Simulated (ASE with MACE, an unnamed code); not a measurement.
# Dimethylaluminium chloride on hydroxylated HfO2(111): reaction energies

Which steps of the reaction of dimethylaluminium chloride with hydroxylated HfO2(111) release energy, and how far does that hang on the level of theory?

Calculated with the unnamed code: Kohn-Sham DFT, PBE+D3(BJ), PAW (set soft_2), plane waves; cutoff 420 eV, fermi-dirac smearing of 0.025 eV (for the slabs). Every cell is relaxed with this functional, then solved at fixed geometry with r2SCAN+D4, PBE+D3(BJ) on a denser mesh, PBE and RPBE+D3(BJ). Cutoffs: 420 eV for PBE+D3(BJ), PBE and RPBE+D3(BJ); 500 eV for r2SCAN+D4.

**The cells**

The cell holds 63 atoms: 18 Hf, 39 O and 6 H. Its edges and angles: a = 10.776 Å, b = 10.776 Å, c = 22.312 Å, α = 90.0°, β = 90.0°, γ = 120.0°. It derives from HfO2 (hydroxylated HfO2(111)). The starting structure: Fluorite-type HfO2(111), 3 x 3 cells, two O-Hf-O trilayers, three waters split on the upper face (lattice constants typed as starting values near PBE's), about 15 Å of vacuum, lower atoms held. Vacuum lies along c. 27 atoms are held.

- Dimethylaluminium chloride on hydroxylated HfO2(111): one whole molecule of dimethylaluminium chloride lowered over an O-H group, eased by MACE.
- Dimethylaluminium chloride after losing CH4 on hydroxylated HfO2(111): the H of one O-H group replaced by the Al fragment of dimethylaluminium chloride less one ligand, eased by MACE.
- Dimethylaluminium chloride fragment with one ligand changed to OH on hydroxylated HfO2(111): the bound fragment with one more ligand replaced by OH, eased by MACE.

Molecules sit alone in boxes of 12 to 16 Å, at Γ at every level, with a smearing of 0.01 eV.

The input of the single point on the relaxed bare surface:

```yaml
crystal:
  lattice:
    - [10.77631, 0.0, 0.0]
    - [-5.38815, 9.33256, 0.0]
    - [0.0, 0.0, 22.31226]
  atoms:
    - { symbol: Hf, position: [0.99101, 0.00266, 0.07846] }
    - { symbol: O, position: [0.00864, 0.01297, 0.17073] }
    - { symbol: Hf, position: [0.2364, 0.12802, 0.20296] }
    - { symbol: O, position: [0.23657, 0.1102, 0.10504] }
    [... 57 atom lines left out ...]
    - { symbol: H, position: [0.55071, 0.86426, 0.32835] }
    - { symbol: H, position: [0.76207, 0.9227, 0.29262] }
kpoints:
  mp_grid: { grid: [1, 1, 1] }
hamiltonian:
  xc: pbe
  dispersion: d3bj
scf:
  occupations: { method: fermi_dirac, width: 0.025 }
output:
  forces: true
  populations: true
  dos:
    method: { smearing: { sigma: 0.08 } }
    de: 0.1
    projected:
      site_lists:
        H: [H]
        Hf: [Hf]
        O: [O]
        slab: [... 63 sites ...]
  eigenvalues: true
  write_density: true
  write_potential: true
  volumetric_format: npy
```

| cell | formula | k-mesh | relaxation steps | gain on relaxing (eV) | free energy, PBE+D3(BJ) (eV) | Kohn-Sham gap (eV) | time of its runs on this page |
| --- | --- | --- | --- | --- | --- | --- | --- |
| hydroxylated HfO2(111) | Hf18H6O39 | 1×1×1 | 8 | 0.09 | -305305.346 | 4.23 | 47 s |
| dimethylaluminium chloride on hydroxylated HfO2(111) | Hf18AlH12C2ClO39 | 1×1×1 | 35 | 1.08 | -307524.339 | 3.26 | 93 s |
| dimethylaluminium chloride after losing CH4 on hydroxylated HfO2(111) | Hf18AlH8CClO39 | 1×1×1 | 42 | 1.08 | -307209.459 | 3.74 | 1.8 min |
| dimethylaluminium chloride fragment with one ligand changed to OH on hydroxylated HfO2(111) | Hf18AlH6ClO40 | 1×1×1 | 31 | 1.18 | -307494.510 | 3.91 | 86 s |
| CH4 | H4C | 1×1×1 | 4 | 0.10 | -315.741 | 8.89 | 23 s |
| H2O | H2O | 1×1×1 | 4 | 0.15 | -599.231 | 6.23 | 17 s |
| dimethylaluminium chloride | AlH6C2Cl | 1×1×1 | 4 | 0.06 | -2217.388 | 5.18 | 24 s |

The gap is that between the highest filled and lowest empty Kohn-Sham level; a dash marks none computed or no clear gap.

**Reaction energies**

Products less reactants, from the free energies above and their like at the other levels, in eV; negative values release energy:

| change | PBE+D3(BJ) | r2SCAN+D4 | PBE+D3(BJ), denser mesh | PBE | RPBE+D3(BJ) |
| --- | --- | --- | --- | --- | --- |
| adsorption of dimethylaluminium chloride | -1.61 | -1.73 | -1.60 | -0.96 | -2.11 |
| ligand exchange: surface + dimethylaluminium chloride → bound fragment + CH4 | -2.47 | -2.65 | -2.46 | -1.99 | -3.08 |
| co-reactant step: bound fragment + H2O → OH + CH4 | -1.56 | -1.74 | -1.56 | -1.65 | -1.44 |

Worked for the first row at PBE+D3(BJ): (-307524.339) − (-305305.346) − (-2217.388) = -1.606 eV (from unrounded energies).

**What the relaxations did**

Bonds are pairs closer than 1.18 times the sum of covalent radii, pairs of two metal atoms left out; a bond counts as made or broken only if it crosses from under that bound to over 1.3 times, or back. All concern the added atoms.

| cell | bonds to the surface at the end | nearest contact (Å) | made in DFT | broken in DFT | largest move (Å) |
| --- | --- | --- | --- | --- | --- |
| dimethylaluminium chloride on hydroxylated HfO2(111) | 1 Cl–Hf and 1 Al–O | Al–O 1.89 | 1 Cl–Hf | none | 3.41 |
| dimethylaluminium chloride after losing CH4 on hydroxylated HfO2(111) | 2 Al–O | Al–O 1.77 | 1 Al–O | none | 3.95 |
| dimethylaluminium chloride fragment with one ligand changed to OH on hydroxylated HfO2(111) | 2 Al–O | Al–O 1.75 | 1 Al–O | none | 3.80 |

**Findings**

Row 1 releases 1.61 eV at PBE+D3(BJ). The molecule stays whole and bonds to the surface (its most stretched bond, Al–Cl, goes from 2.13 Å in the gas to 2.27 Å). At the same geometries the levels give -2.11 (RPBE+D3(BJ)) to -0.96 eV (PBE), the denser mesh leaves it within 0.01 eV and the D3 term supplies -0.64 eV of it. Row 2 releases 2.47 eV at PBE+D3(BJ). At the same geometries the levels give -3.08 (RPBE+D3(BJ)) to -1.99 eV (PBE), the denser mesh leaves it within 0.01 eV and the D3 term supplies -0.47 eV of it. Row 3 releases 1.56 eV at PBE+D3(BJ). At the same geometries the levels give -1.74 (r2SCAN+D4) to -1.44 eV (RPBE+D3(BJ)), the denser mesh leaves it within 0.01 eV and the D3 term supplies +0.09 eV of it. Counted from the adsorbed state, the exchange releases 0.86 eV, with the by-product taken away as gas.

Limits: These are static energies with no barriers, zero-point energy or heat. Where a gas molecule is taken up, its entropy is lost, which at room temperature and above is worth several tenths of an eV to over 1 eV a molecule and isn't counted. All slabs, the starting one too, were first eased by a machine-learned potential, and one starting arrangement a cell was relaxed; others may lie lower. Only one face is changed, and the cells carry no dipole correction. Levels with D3 or D4 differ in the size of their dispersion terms as well as in the functional. The reference for dimethylaluminium chloride is the monomer, though the vapour holds dimers; counting from a dimer would weaken the binding by some tenths of an eV. Spin–orbit coupling is left out, which matters for the levels of the heavy elements. In some runs the program notes that the exchange-correlation potential is rough where the density is thin.

Wall times in the study that this comes from, which may hold more runs than are used here, on shared hosts:

| program | run | level | atoms | k-mesh | cutoff | hardware | runs | wall time |
| --- | --- | --- | --- | --- | --- | --- | --- | --- |
| unnamed code | SCF | PBE+D3(BJ) | 3 to 73 | 1×1×1 to 2×2×1 | 420 eV | 1 × NVIDIA H100 80GB HBM3 with 6 threads of AMD EPYC 7R13 (Zen 3) | 8 | 2.2 to 6.2 s each |
| unnamed code | relaxation of atoms | PBE+D3(BJ) | 3 to 73 | 1×1×1 | 420 eV | 1 × NVIDIA H100 80GB HBM3 with 6 threads of AMD EPYC 7R13 (Zen 3) | 7 | 4.1 to 82 s each |
| unnamed code | SCF and DOS | PBE+D3(BJ) | 3 to 73 | 1×1×1 | 420 eV | 1 × NVIDIA H100 80GB HBM3 with 6 threads of AMD EPYC 7R13 (Zen 3) | 7 | 2.5 to 7.5 s each |
| unnamed code | SCF | r2SCAN+D4 | 3 to 73 | 1×1×1 | 500 eV | 1 × NVIDIA H100 80GB HBM3 with 6 threads of AMD EPYC 7R13 (Zen 3) | 7 | 2.5 to 7 s each |
| unnamed code | SCF | PBE | 3 to 73 | 1×1×1 | 420 eV | 1 × NVIDIA H100 80GB HBM3 with 6 threads of AMD EPYC 7R13 (Zen 3) | 7 | 2.8 to 4.3 s each |
| unnamed code | SCF | RPBE+D3(BJ) | 3 to 73 | 1×1×1 | 420 eV | 1 × NVIDIA H100 80GB HBM3 with 6 threads of AMD EPYC 7R13 (Zen 3) | 7 | 1.8 to 7 s each |

[Logs are printed without paths, hosts, clocks, repeated set-up lines and the standing remarks that a program may print on its own settings, such as how far it seeks lower states.]

[Hosts, paths, dates, database ids (printed as entryN), source tags and the programs' standing remarks are cut or masked in the printed files.]
